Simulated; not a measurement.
# MgS(001) slab, 2 layers: the cell at rest

Aim: bring MgS(001) slab, 2 layers to small forces and stress, as phonons need.

Main program and level: unnamed code; DFT PBE, scalar-relativistic, plane waves, PAW.

Most raw output is cut from this account.

## (1) The structure

The cell holds 4 atoms: 2 Mg and 2 S. Its edges and angles: a = 3.677 Å, b = 3.677 Å, c = 15.600 Å, α = 90.0°, β = 90.0°, γ = 90.0°. Vacuum lies along c.

## (2) Probe on a coarse mesh

First a cheap look: the gap decides the mesh and the occupations, the pressure tells how far the cell has to move.

The program solves this slab on a cell height of its own, 29.0 Å, in place of the one typed.

input.yaml reads:

```yaml
crystal:
  lattice:
    - [2.6, 2.6, 0.0]
    - [-2.6, 2.6, 0.0]
    - [0.0, 0.0, 15.6]
  atoms:
    - { symbol: Mg, position: [0.0, 0.0, 0.416667] }
    - { symbol: Mg, position: [0.5, 0.5, 0.583333] }
    - { symbol: S, position: [0.5, 0.5, 0.416667] }
    - { symbol: S, position: [0.0, 0.0, 0.583333] }
  periodic: [true, true, false]
kpoints:
  mp_grid: { grid: [6, 6, 1] }
hamiltonian:
  xc: pbe
scf:
  occupations: { method: gaussian, width: 0.1 }
output:
  forces: true
  stress: true
  eigenvalues: true
```

Command:

```
> dft run input.yaml --threads 8 --pin off --max-ram 14336MiB --backend cpu --events-out ev --progress --plain --runs-dir out
```

It took 0.98 s on 8 threads of Arm Neoverse V1, shared host; peak memory 0.75 GiB; 5.9 s of CPU time.

Numbers from this step:

```
gap on the k-mesh  : 2.903 eV
direct gap on mesh : 2.951 eV
area per atom      : 3.38 Å²
```

The coarse mesh shows a gap of 2.90 eV.

## (3) Rough relaxation

The start is far from rest, so a relaxation with loose tolerances brings it close first.

The program solves this slab on a cell height of its own, 29.0 Å, in place of the one typed.

Edit input.yaml of step 2 so:

```diff
@@ -21 +21,6 @@
   eigenvalues: true
+relax:
+  adjacent_minimum: "off"
+  f_tol: 0.05
+  max_steps: 80
+  cell: { stress_2d_tol: 0.02 }
```

The job ended after 6.1 s (8 threads; peak memory 0.76 GiB).

Relaxation path:

```
step  energy less that of the first step (eV)  largest force component (eV/Å)  volume (Å³)
   1                                   0.0000                          0.6585       392.08
   2                                  -0.2241                          0.3049       382.25
   3                                  -0.2526                          0.0481       374.89
   4                                  -0.2534                          0.0119       374.10
   5                                  -0.2535                          0.0002       373.56
  6*                                  -0.2534                          0.0002       373.56
```

Relaxation steps marked * repeat the geometry before them on a plane-wave basis chosen anew for their cell, so energy and pressure can jump there.

Forces are held to the 16 operations that the run works with; a distortion that breaks them can't arise in this run.

```
cell as run  before  after  change
      a (Å)   3.677  3.589  -2.4 %
      b (Å)   3.677  3.589  -2.4 %
```

The atoms that moved most (Å, along periodic axes as changes of fractional coordinates times the final cell, across vacuum about the mean position):

```
atom     dx     dy      dz  length
 Mg1  0.000  0.000   0.178   0.178
 Mg2  0.000  0.000  -0.178   0.178
  S3  0.000  0.000  -0.143   0.143
  S4  0.000  0.000   0.143   0.143
```

Numbers from this step:

| Property | Result |
| --- | --- |
| gap on the k-mesh | 3.369 eV |
| direct gap on mesh | 3.636 eV |
| area per atom | 3.22 Å² |

The relaxation ends with a largest force component of 1.9e-4 eV/Å.

## (4) Bringing the structure to rest

The cell and atoms are relaxed, since residual forces and stress would shift the frequencies.

input.yaml reads:

```yaml
crystal:
  lattice:
    - [2.5378564526, 2.5378564526, 0.0]
    - [-2.5378564526, 2.5378564526, 0.0]
    - [0.0, 0.0, 28.9999792]
  atoms:
    - { symbol: Mg, position: [0.0, 0.0, 0.2302850103] }
    - { symbol: Mg, position: [0.5, 0.5, 0.30764641] }
    - { symbol: S, position: [0.5, 0.5, 0.2192151556] }
    - { symbol: S, position: [0.0, 0.0, 0.3187162647] }
  periodic: [true, true, false]
kpoints:
  mp_grid: { grid: [6, 6, 1] }
hamiltonian:
  xc: pbe
scf:
  occupations: { method: gaussian, width: 0.02 }
output:
  forces: true
  stress: true
  eigenvalues: true
  write_density: true
  write_potential: true
  elf: true
  volumetric_format: npy
relax:
  adjacent_minimum: "off"
  f_tol: 0.005
  max_steps: 80
  cell: { stress_2d_tol: 0.02 }
```

The job ended after 2.2 s (8 threads; peak memory 0.74 GiB; 14 s of CPU time).

Little changed from the start: no atom moved by 0.005 Å and no cell edge by 0.1 %.

Valence density in the ac plane at fractional y = 0.000, with atoms of Mg and S within 0.2 Å of it. It is the smooth field of the valence electrons, not physical close to the nuclei.

Values in e/Å³, 24 rows by 14 columns, each cell a mean:
```
 0  0  0  0  0  0  0  0  0  0  0  0  0  0
 0  0  0  0  0  0  0  0  0  0  0  0  0  0
 0  0  0  0  0  0  0  0  0  0  0  0  0  0
 0  0  0  0  0  0  0  0  0  0  0  0  0  0
 0  0  0  0  0  0  0  0  0  0  0  0  0  0
 0  0  0  0  0  0  0  0  0  0  0  0  0  0
 0  0  0  0  0  0  0  0  0  0  0  0  0  0
 0  0  0  0  0  0  0  0  0  0  0  0  0  0
 0  0  0  0  0  0  0  0  0  0  0  0  0  0
 0  0  0  0  0  0  0  0  0  0  0  0  0  0
 0  0  0  0  0  0  0  0  0  0  0  0  0  0
 0  0  0  0  0  0  0  0  0  0  0  0  0  0
 0  0  0  0  0  0  0  0  0  0  0  0  0  0
 0  0  0  0  0  0  0  0  0  0  0  0  0  0
 0  0  0  0  0  0  0  0  0  0  0  0  0  0
 1  1  0  0  0  0  0  0  0  0  0  0  1  1
 1  1  1  1  0  0  0  0  0  0  0  1  1  1
 1  1  0  0  0  0  0  0  0  0  0  0  0  1
15  9  2  0  0  0  0  0  0  0  0  0  3 10
 0  0  0  0  0  0  0  0  0  0  0  0  0  0
 0  0  0  0  0  0  0  0  0  0  0  0  0  0
 0  0  0  0  0  0  0  0  0  0  0  0  0  0
 0  0  0  0  0  0  0  0  0  0  0  0  0  0
 0  0  0  0  0  0  0  0  0  0  0  0  0  0
```
Columns run along a (3.6 Å), rows up along c (29.0 Å). Atoms in or near the plane, at fractional coordinates: Mg at (0.00, 0.23), S at (0.00, 0.32).

Electrostatic potential energy in the ac plane at fractional y = 0.000, with atoms of Mg and S within 0.2 Å of it. With pseudopotentials it is smooth inside the atoms' cores, unlike the true potential.

Values in eV, 24 rows by 14 columns, each cell a mean:
```
  0   0   0   0   0   0   0   0   0   0   0   0   0   0
  0   0   0   0   0   0   0   0   0   0   0   0   0   0
  0   0   0   0   0   0   0   0   0   0   0   0   0   0
  0   0   0   0   0   0   0   0   0   0   0   0   0   0
  0   0   0   0   0   0   0   0   0   0   0   0   0   0
  0   0   0   0   0   0   0   0   0   0   0   0   0   0
  0   0   0   0   0   0   0   0   0   0   0   0   0   0
  0   0   0   0   0   0   0   0   0   0   0   0   0   0
  0   0   0   0   0   0   0   0   0   0   0   0   0   0
  0   0   0   0   0   0   0   0   0   0   0   0   0   0
  0   0   0   0   0   0   0   0   0   0   0   0   0   0
  0   0   0   0   0   0   0   0   0   0   0   0   0   0
  0   0   0   0   0   0   0   0   0   0   0   0   0   0
  0   0   0   0   0   0   0   0   0   0   0   0   0   0
  0   0   0   0   0   0   0   0   0   0   0   0   0   0
-14 -13 -10  -5  -2  -1  -1  -1  -1  -1  -2  -6 -11 -13
-27 -26 -24 -15  -5  -3  -2  -2  -2  -3  -7 -18 -25 -27
-13 -12  -9  -6  -4  -3  -2  -2  -2  -3  -4  -6 -10 -12
-28 -27 -25 -15  -8  -4  -2  -2  -3  -5  -9 -18 -26 -28
 -7  -7  -5  -4  -2  -1  -1  -1  -1  -1  -3  -4  -6  -7
 -1  -1  -1   0   0   0   0   0   0   0   0   0  -1  -1
  0   0   0   0   0   0   0   0   0   0   0   0   0   0
  0   0   0   0   0   0   0   0   0   0   0   0   0   0
  0   0   0   0   0   0   0   0   0   0   0   0   0   0
```
Columns run along a (3.6 Å; values clipped at the 3rd and 97th percentile), rows up along c (29.0 Å). Atoms in or near the plane, at fractional coordinates: Mg at (0.00, 0.23), S at (0.00, 0.32).

ELF in the ac plane at fractional y = 0.000, with atoms of Mg and S within 0.2 Å of it. It is the smooth field of the valence electrons, not physical close to the nuclei.

Ten even steps from '0' (0.00) to '9' (0.82), each cell a mean:
```
00000000000000
00000000000000
00000000000000
00000000000000
00000000000000
00000000000000
00000000000000
00000000000000
00000000000000
00000000000000
00000000000000
00000000000000
00000000000000
00000000000000
33321000001233
99997410258999
46999621369985
55432100013445
34300111110134
00000000000000
00000000000000
00000000000000
00000000000000
00000000000000
```
Columns run along a (3.6 Å), rows up along c (29.0 Å). Atoms in or near the plane, at fractional coordinates: Mg at (0.00, 0.23), S at (0.00, 0.32).

## (5) Tight relaxation

Phonons need a cell at rest on their own settings, so the relaxation is repeated with tight tolerances on forces and stress, using the mesh and the filling of the phonon run that follows.

input.yaml, the sections that differ from step 4:

```yaml
kpoints:
  mp_grid: { grid: [8, 8, 1] }
scf:
  occupations: { method: fixed }
output:
  forces: true
  stress: true
  eigenvalues: true
relax:
  adjacent_minimum: "off"
  f_tol: 0.001
  max_steps: 60
  cell: { stress_2d_tol: 0.002 }
# crystal, hamiltonian: as in step 4
```

It took 4.9 s on 8 threads; peak memory 0.81 GiB.

Little changed from the start: no atom moved by 0.005 Å and no cell edge by 0.1 %.

Numbers from this step:

| Quantity | Value |
| --- | --- |
| gap on the k-mesh | 3.374 eV |
| direct gap on mesh | 3.639 eV |
| area per atom | 3.219 Å² |

The largest force component left is 0.20 meV/Å, within the tolerances set.

## (6) Summary of results

```yaml
space_group_after_relaxation_within_0p01_a: P4/nmm
lattice_constant_a: 3.588 Å
lattice_constant_b: 3.588 Å
area_per_atom: 3.22 Å²
gap_on_the_k_mesh: 3.37 eV
```

**Reading.** The largest force component left is 0.20 meV/Å, within the tolerances set. The relaxation keeps the symmetry of its start, so it says nothing on stability against lower symmetry. The starting cell was built on a prototype and not taken from a measurement.

[Logs are printed without paths, hosts, clocks, repeated set-up lines and the standing remarks that a program may print on its own settings, such as how far it seeks lower states.]

[Hosts, paths, dates, database ids (printed as entryN), source tags and the programs' standing remarks are cut or masked in the printed files.]
